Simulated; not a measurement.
Entries from a set of simulations; values are calculated unless marked as measured.

```
Lattice dynamics of CdF2 monolayer (1T)
1.0
     3.43944    0.00000    0.00000
    -1.71972    2.97865    0.00000
     0.00000    0.00000   27.60000
Cd F
1 2
Direct
  0.00000 0.00000 0.36232
  0.33333 0.66667 0.39758
  0.66667 0.33333 0.32705
# method: DFT LDA, scalar-relativistic, plane waves, PAW
# program: unnamed code
# settings of one run: cutoff 420 eV, 12×12×1 k-mesh, 6×6×1 q-mesh, fixed occupations
# cost: 5 runs, 10 min in all on 8 threads of Intel Xeon Platinum 8488C (Sapphire Rapids), shared host (the runs of this entry)
# notes: Values taken over the cell’s volume include its vacuum. The program’s warnings: phonon interpolation lacks quadrupole term and symmetry narrowed by fft grid. In a sheet or slab the interpolated bending branch near Γ is rough, since the rotational sum rule isn’t imposed. The starting cell was built on a prototype and not taken from a measurement. These are harmonic frequencies at zero temperature: anharmonic shifts, linewidths and thermal expansion are left out.
# space group after relaxation (within 0.01 Å): P-3m1
# area per atom: 3.42 Å²
# gap on the k-mesh: 3.80 eV
# highest optical mode at the zone centre (no LO-TO term): 325 cm⁻¹
# lowest optical zone-centre mode: 258 cm⁻¹
# largest Born charge (third of the trace): 1.94 e
# lowest mode on the q mesh (acoustic modes at Γ apart): 13.5 cm⁻¹
# highest frequency on the path or at a solved wavevector: 396 cm⁻¹
# zero-point energy per atom: 42.8 meV
# heat capacity at 300 K: 22.1 J/(mol atoms K)
# vibrational entropy at 300 K: 29.8 J/(mol atoms K)
# imaginary modes on the 6×6×1 q mesh: none
```

[Logs are printed without paths, hosts, clocks, repeated set-up lines and the standing remarks that a program may print on its own settings, such as how far it seeks lower states.]

[Hosts, paths, dates, database ids (printed as entryN), source tags and the programs' standing remarks are cut or masked in the printed files.]
